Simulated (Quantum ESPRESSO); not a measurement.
# Band extrema and thermoelectric coefficients of MgHgSe2 (invented, CuAu-ordered zincblende type), part 3 of 7

Aim: where do the bands of MgHgSe2 (invented, CuAu-ordered zincblende type) have their extrema, how heavy are electrons and holes, and what Seebeck coefficient follows?

Quantum ESPRESSO 7.5; DFT PBE, scalar-relativistic, plane waves, GBRV ultrasoft pseudopotentials.

So far, gap on the ground-state mesh (eV): step 2 (a first look on a coarse mesh) 0.740; step 3 (relaxing the structure) 0.529. The relaxed cell has a = 4.361, c = 6.046 Å (conventional setting).

## Step 4: Ground state

The self-consistent density of the unstrained cell, on which its band runs build.

The input, scf.in:

```
&CONTROL
  calculation = 'scf'
  prefix      = 'x'
  outdir      = './tmp'
  pseudo_dir  = './pseudo'
  tprnfor     = .true.
  tstress     = .true.
/
&SYSTEM
  ibrav       = 0
  nat         = 4
  ntyp        = 3
  ecutwfc     = 45.0
  ecutrho     = 270.0
  occupations = 'fixed'
  nbnd        = 19
/
&ELECTRONS
  conv_thr         = 1.0d-12
  mixing_beta      = 0.7
  electron_maxstep = 100
/
ATOMIC_SPECIES
 Mg     24.3050  Mg.upf
 Hg    200.5920  Hg.upf
 Se     78.9710  Se.upf
CELL_PARAMETERS angstrom
     4.360780812    0.000000000    0.000000000
     0.000000000    4.360780812    0.000000000
     0.000000000    0.000000000    6.046310794
ATOMIC_POSITIONS crystal
 Mg     0.000000000   0.000000000   0.000000000
 Hg     0.500000000   0.500000000   0.500000000
 Se     0.000000000   0.500000000   0.234718201
 Se     0.500000000   0.000000000   0.765281799
K_POINTS automatic
 6 6 4 0 0 0
```

Command:

```console
$ OMP_NUM_THREADS=1 mpirun -n 4 pw.x -nk 4 -in scf.in > scf.out
```

Log:

```text
[banner, memory and clock lines left out]
Program PWSCF v.7.5

     Message from routine setup:
     using ibrav=0 with symmetry is DISCOURAGED, use correct ibrav instead

     G-vector sticks info

     bravais-lattice index     =            0
     lattice parameter (alat)  =       8.2407  a.u.
     unit-cell volume          =     775.9176 (a.u.)^3
     number of atoms/cell      =            4
     number of atomic types    =            3
     number of electrons       =        34.00
     number of Kohn-Sham states=           19
     kinetic-energy cutoff     =      45.0000  Ry
     charge density cutoff     =     270.0000  Ry
     scf convergence threshold =      1.0E-12
     mixing beta               =       0.7000
     number of iterations used =            8  plain     mixing
     Exchange-correlation= SLA  PW   PBE  PBE
                           (   1   4   3   4   0   0   0)

     celldm(1)=   8.240681  celldm(2)=   0.000000  celldm(3)=   0.000000
     celldm(4)=   0.000000  celldm(5)=   0.000000  celldm(6)=   0.000000

     crystal axes: (cart. coord. in units of alat)
               a(1) = (   1.000000   0.000000   0.000000 )
               a(2) = (   0.000000   1.000000   0.000000 )
               a(3) = (   0.000000   0.000000   1.386520 )

     reciprocal axes: (cart. coord. in units 2 pi/alat)
               b(1) = (  1.000000  0.000000  0.000000 )
               b(2) = (  0.000000  1.000000  0.000000 )
               b(3) = (  0.000000  0.000000  0.721230 )

     PseudoPot. # 1 for Mg read from file:
     ./pseudo/Mg.upf
     Pseudo is Ultrasoft, Zval = 10.0
     Using radial grid of  821 points,  7 beta functions with:
                l(1) =   0
                l(2) =   0
                l(3) =   0
                l(4) =   1
                l(5) =   1
                l(6) =   2
                l(7) =   2
     Q(r) pseudized with  8 coefficients,  rinner =    1.200   1.200   1.200
                                                       1.200   1.200

     PseudoPot. # 2 for Hg read from file:
     ./pseudo/Hg.upf
     Pseudo is Ultrasoft + core correction, Zval = 12.0
     Using radial grid of  985 points,  6 beta functions with:
                l(1) =   0
                l(2) =   0
                l(3) =   1
                l(4) =   1
                l(5) =   2
                l(6) =   2
     Q(r) pseudized with  8 coefficients,  rinner =    2.000   2.000   2.000
                                                       2.000   2.000

     PseudoPot. # 3 for Se read from file:
     ./pseudo/Se.upf
     Pseudo is Ultrasoft + core correction, Zval =  6.0
     Using radial grid of  877 points,  6 beta functions with:
                l(1) =   0
                l(2) =   0
                l(3) =   1
                l(4) =   1
                l(5) =   2
                l(6) =   2
     Q(r) pseudized with  8 coefficients,  rinner =    1.300   1.300   1.300
                                                       1.300   1.300

     atomic species   valence    mass     pseudopotential
     Mg               10.00    24.30500     Mg( 1.00)
     Hg               12.00   200.59200     Hg( 1.00)
     Se                6.00    78.97100     Se( 1.00)

      8 Sym. Ops. (no inversion) found

   Cartesian axes

     site n.     atom                  positions (alat units)
         1        Mg     tau(   1) = (   0.0000000   0.0000000   0.0000000  )
         2        Hg     tau(   2) = (   0.5000000   0.5000000   0.6932601  )
         3        Se     tau(   3) = (   0.0000000   0.5000000   0.3254415  )
         4        Se     tau(   4) = (   0.5000000   0.0000000   1.0610787  )

     number of k points=    30
                       cart. coord. in units 2pi/alat
        k(    1) = (   0.0000000   0.0000000   0.0000000), wk =   0.0138889
        k(    2) = (   0.0000000   0.0000000   0.1803075), wk =   0.0277778
        k(    3) = (   0.0000000   0.0000000  -0.3606150), wk =   0.0138889
        k(    4) = (   0.0000000   0.1666667   0.0000000), wk =   0.0555556
        k(    5) = (   0.0000000   0.1666667   0.1803075), wk =   0.1111111
        k(    6) = (   0.0000000   0.1666667  -0.3606150), wk =   0.0555556
        k(    7) = (   0.0000000   0.3333333   0.0000000), wk =   0.0555556
        k(    8) = (   0.0000000   0.3333333   0.1803075), wk =   0.1111111
        k(    9) = (   0.0000000   0.3333333  -0.3606150), wk =   0.0555556
        k(   10) = (   0.0000000  -0.5000000   0.0000000), wk =   0.0277778
        k(   11) = (   0.0000000  -0.5000000   0.1803075), wk =   0.0555556
        k(   12) = (   0.0000000  -0.5000000  -0.3606150), wk =   0.0277778
        k(   13) = (   0.1666667   0.1666667   0.0000000), wk =   0.0555556
        k(   14) = (   0.1666667   0.1666667   0.1803075), wk =   0.1111111
        k(   15) = (   0.1666667   0.1666667  -0.3606150), wk =   0.0555556
        k(   16) = (   0.1666667   0.3333333   0.0000000), wk =   0.1111111
[...]
k(   23) = (   0.3333333   0.3333333   0.1803075), wk =   0.1111111
        k(   24) = (   0.3333333   0.3333333  -0.3606150), wk =   0.0555556
        k(   25) = (   0.3333333  -0.5000000   0.0000000), wk =   0.0555556
        k(   26) = (   0.3333333  -0.5000000   0.1803075), wk =   0.1111111
        k(   27) = (   0.3333333  -0.5000000  -0.3606150), wk =   0.0555556
        k(   28) = (  -0.5000000  -0.5000000   0.0000000), wk =   0.0138889
        k(   29) = (  -0.5000000  -0.5000000   0.1803075), wk =   0.0277778
        k(   30) = (  -0.5000000  -0.5000000  -0.3606150), wk =   0.0138889

     Dense  grid:    58203 G-vectors     FFT dimensions: (  45,  45,  60)

     Smooth grid:    31653 G-vectors     FFT dimensions: (  36,  36,  50)

     Initial potential from superposition of free atoms

     starting charge      33.6996, renormalised to      34.0000
     Starting wfcs are   22 randomized atomic wfcs

     per-process dynamical memory:    54.3 Mb

     Self-consistent Calculation

     iteration #  1     ecut=    45.00 Ry     beta= 0.70
     Davidson diagonalization with overlap
     ethr =  1.00E-02,  avg # of iterations =  3.3

     Threshold (ethr) on eigenvalues was too large:
     Diagonalizing with lowered threshold

     Davidson diagonalization with overlap
     ethr =  9.67E-04,  avg # of iterations =  1.3

     total energy              =    -320.35507846 Ry
     estimated scf accuracy    <       0.34088991 Ry

     iteration #  2     ecut=    45.00 Ry     beta= 0.70
     Davidson diagonalization with overlap
     ethr =  1.00E-03,  avg # of iterations =  3.7

     total energy              =    -320.43405922 Ry
[...]
estimated scf accuracy    <       0.00052320 Ry

     iteration #  5     ecut=    45.00 Ry     beta= 0.70
     Davidson diagonalization with overlap
     ethr =  1.54E-06,  avg # of iterations =  4.4

     total energy              =    -320.51608559 Ry
     estimated scf accuracy    <       0.00002340 Ry

     iteration #  6     ecut=    45.00 Ry     beta= 0.70
     Davidson diagonalization with overlap
     ethr =  6.88E-08,  avg # of iterations =  5.8

     total energy              =    -320.51610510 Ry
     estimated scf accuracy    <       0.00000135 Ry

     iteration #  7     ecut=    45.00 Ry     beta= 0.70
     Davidson diagonalization with overlap
     ethr =  3.98E-09,  avg # of iterations =  4.4

     total energy              =    -320.51610599 Ry
     estimated scf accuracy    <       0.00000009 Ry

     iteration #  8     ecut=    45.00 Ry     beta= 0.70
     Davidson diagonalization with overlap
     ethr =  2.77E-10,  avg # of iterations =  4.9

     total energy              =    -320.51610608 Ry
     estimated scf accuracy    <          3.3E-09 Ry

     iteration #  9     ecut=    45.00 Ry     beta= 0.70
     Davidson diagonalization with overlap
     ethr =  9.76E-12,  avg # of iterations =  5.8

     total energy              =    -320.51610608 Ry
     estimated scf accuracy    <          2.9E-10 Ry

     iteration # 10     ecut=    45.00 Ry     beta= 0.70
     Davidson diagonalization with overlap
     ethr =  8.67E-13,  avg # of iterations =  5.0

     total energy              =    -320.51610608 Ry
     estimated scf accuracy    <          1.5E-11 Ry

     iteration # 11     ecut=    45.00 Ry     beta= 0.70
     Davidson diagonalization with overlap
     ethr =  1.00E-13,  avg # of iterations =  4.4

     End of self-consistent calculation

          k = 0.0000 0.0000 0.0000 (  3945 PWs)   bands (ev):

   -70.8963 -37.6728 -37.6620 -37.6620  -8.1456  -7.5144  -1.9316  -1.9316
    -1.7404  -1.6983  -1.4676   0.2230   2.4009   2.4009   3.9677   4.1546
     4.1546   4.6840   7.6515

          k = 0.0000 0.0000 0.1803 (  3984 PWs)   bands (ev):

   -70.8963 -37.6728 -37.6620 -37.6620  -8.0602  -7.6123  -1.9400  -1.9400
    -1.8262  -1.6814  -1.4674   0.4568   2.5653   2.5653   3.0849   3.9104
     3.9104   5.8246   7.8569

          k = 0.0000 0.0000-0.3606 (  3968 PWs)   bands (ev):

   -70.8963 -37.6728 -37.6620 -37.6620  -7.8726  -7.8125  -1.9482  -1.9482
    -1.8916  -1.6753  -1.4673   0.7296   2.5537   2.8109   2.8109   3.5901
     3.5901   6.8316   7.8641

          k = 0.0000 0.1667 0.0000 (  3957 PWs)   bands (ev):

   -70.8963 -37.6727 -37.6621 -37.6620  -8.0734  -7.5209  -1.9407  -1.9254
    -1.6858  -1.6379  -1.4944   0.2153   2.0444   2.5320   3.0492   3.7742
     4.0867   5.7256   7.9462

          k = 0.0000 0.1667 0.1803 (  3961 PWs)   bands (ev):

   -70.8963 -37.6727 -37.6621 -37.6620  -7.9973  -7.6047  -1.9410  -1.9329
    -1.7412  -1.6439  -1.4939   0.3387   2.1145   2.6768   2.6899   3.8911
     3.8950   6.0617   8.0971

          k = 0.0000 0.1667-0.3606 (  3958 PWs)   bands (ev):

   -70.8963 -37.6728 -37.6621 -37.6620  -7.8328  -7.7770  -1.9402  -1.9337
    -1.8068  -1.6435  -1.4933   0.5057   1.8188   2.8852   3.1041   3.4753
     3.6338   6.6608   8.0917

          k = 0.0000 0.3333 0.0000 (  3936 PWs)   bands (ev):

   -70.8963 -37.6727 -37.6623 -37.6620  -7.8932  -7.5667  -1.9134  -1.9127
    -1.6163  -1.5465  -1.5133   0.1303   1.6574   2.1332   2.8598   3.1260
     3.8810   6.6942   8.4210

          k = 0.0000 0.3333 0.1803 (  3952 PWs)   bands (ev):

   -70.8963 -37.6727 -37.6623 -37.6620  -7.8451  -7.6123  -1.9182  -1.8888
    -1.6156  -1.5454  -1.5260  -0.0074   1.2708   2.5497   2.9395   3.5702
     3.8130   6.2791   8.2401

          k = 0.0000 0.3333-0.3606 (  3954 PWs)   bands (ev):

[...]
3.7284   6.0360   7.8747

          k = 0.0000-0.5000 0.0000 (  3954 PWs)   bands (ev):

[...]
3.6843   7.1208   8.7412

          k = 0.0000-0.5000 0.1803 (  3944 PWs)   bands (ev):

[...]
3.7314   6.4214   8.1571

          k = 0.0000-0.5000-0.3606 (  3952 PWs)   bands (ev):

[...]
3.7799   5.6524   7.6508

          k = 0.1667 0.1667 0.0000 (  3955 PWs)   bands (ev):

[...]
3.7467   6.3155   8.5696

          k = 0.1667 0.1667 0.1803 (  3954 PWs)   bands (ev):

[...]
3.9033   6.4884   8.7695

          k = 0.1667 0.1667-0.3606 (  3970 PWs)   bands (ev):

[...]
3.7955   6.7911   8.6360

          k = 0.1667 0.3333 0.0000 (  3945 PWs)   bands (ev):

[...]
3.4368   6.9625   8.6430

          k = 0.1667 0.3333 0.1803 (  3945 PWs)   bands (ev):

[...]
k = 0.1667 0.3333-0.3606 (  3958 PWs)   bands (ev):

[...]
k = 0.1667-0.5000 0.0000 (  3960 PWs)   bands (ev):

[...]
k = 0.1667-0.5000 0.1803 (  3948 PWs)   bands (ev):

[...]
k = 0.1667-0.5000-0.3606 (  3960 PWs)   bands (ev):

[...]
k = 0.3333 0.3333 0.0000 (  3970 PWs)   bands (ev):

[...]
k = 0.3333 0.3333 0.1803 (  3961 PWs)   bands (ev):

[...]
3.0758   7.0772   8.5320

          k = 0.3333 0.3333-0.3606 (  3960 PWs)   bands (ev):

[...]
3.2757   7.3634   9.1033

          k = 0.3333-0.5000 0.0000 (  3966 PWs)   bands (ev):

[...]
2.7648   6.8223   7.8282

          k = 0.3333-0.5000 0.1803 (  3954 PWs)   bands (ev):

[...]
2.9372   7.0544   8.3238

          k = 0.3333-0.5000-0.3606 (  3948 PWs)   bands (ev):

   -70.8963 -37.6727 -37.6624 -37.6623  -7.5838  -7.5814  -1.7634  -1.7008
    -1.6569  -1.4471  -1.4403  -0.1640   0.9278   1.9611   2.1190   2.8428
     2.8553   7.6188   9.4524

          k =-0.5000-0.5000 0.0000 (  4016 PWs)   bands (ev):

   -70.8963 -37.6727 -37.6625 -37.6625  -7.5466  -7.5466  -1.7772  -1.6707
    -1.6558  -1.4932  -1.4932  -0.3369   1.0469   2.4532   2.6243   2.6243
     2.7155   6.5278   7.4466

          k =-0.5000-0.5000 0.1803 (  3968 PWs)   bands (ev):

   -70.8963 -37.6727 -37.6624 -37.6624  -7.5465  -7.5465  -1.7576  -1.6798
    -1.6212  -1.4666  -1.4666  -0.2484   1.0171   2.2773   2.4044   2.4368
     2.4368   7.2591   8.1677

          k =-0.5000-0.5000-0.3606 (  3912 PWs)   bands (ev):

   -70.8963 -37.6726 -37.6624 -37.6624  -7.5464  -7.5464  -1.7375  -1.6822
    -1.5941  -1.4389  -1.4389  -0.1347   0.9858   1.8818   2.2675   2.2675
     2.3589   8.0722   9.4324

     highest occupied, lowest unoccupied level (ev):     4.1546    4.6840

!    total energy              =    -320.51610608 Ry
     estimated scf accuracy    <          3.2E-13 Ry

     The total energy is the sum of the following terms:
     one-electron contribution =    -149.48565760 Ry
     hartree contribution      =      87.60456776 Ry
     xc contribution           =    -115.39924527 Ry
     ewald contribution        =    -143.23577098 Ry

     convergence has been achieved in  11 iterations

     Forces acting on atoms (cartesian axes, Ry/au):

     atom    1 type  1   force =     0.00000000    0.00000000    0.00000000
     atom    2 type  2   force =     0.00000000    0.00000000    0.00000000
     atom    3 type  3   force =     0.00000000    0.00000000   -0.00000594
     atom    4 type  3   force =     0.00000000    0.00000000    0.00000594

     Total force =     0.000008     Total SCF correction =     0.000000

     Computing stress (Cartesian axis) and pressure

          total   stress  (Ry/bohr**3)                   (kbar)     P=       -0.07
  -0.00000046  -0.00000000   0.00000000           -0.07       -0.00        0.00
  -0.00000000  -0.00000046   0.00000000           -0.00       -0.07        0.00
   0.00000000   0.00000000  -0.00000045            0.00        0.00       -0.07

     XML data file, charge density, pseudopotentials, collected wavefunctions
```

It took 22 s on 4 MPI ranks of Intel Xeon Platinum 8488C (Sapphire Rapids), shared host; peak memory 0.14 GiB; 86 s of CPU time.

At this level the gap is 0.53 eV on the k-mesh of the self-consistent run, which can miss the band edges.

(Continued in part 4 of 7.)

[Launcher and loader lines and one remark on files are left out of these logs.]

[Logs are printed without paths, hosts, clocks, repeated set-up lines and the standing remarks that a program may print on its own settings, such as how far it seeks lower states.]

[Hosts, paths, dates, database ids (printed as entryN), source tags and the programs' standing remarks are cut or masked in the printed files.]
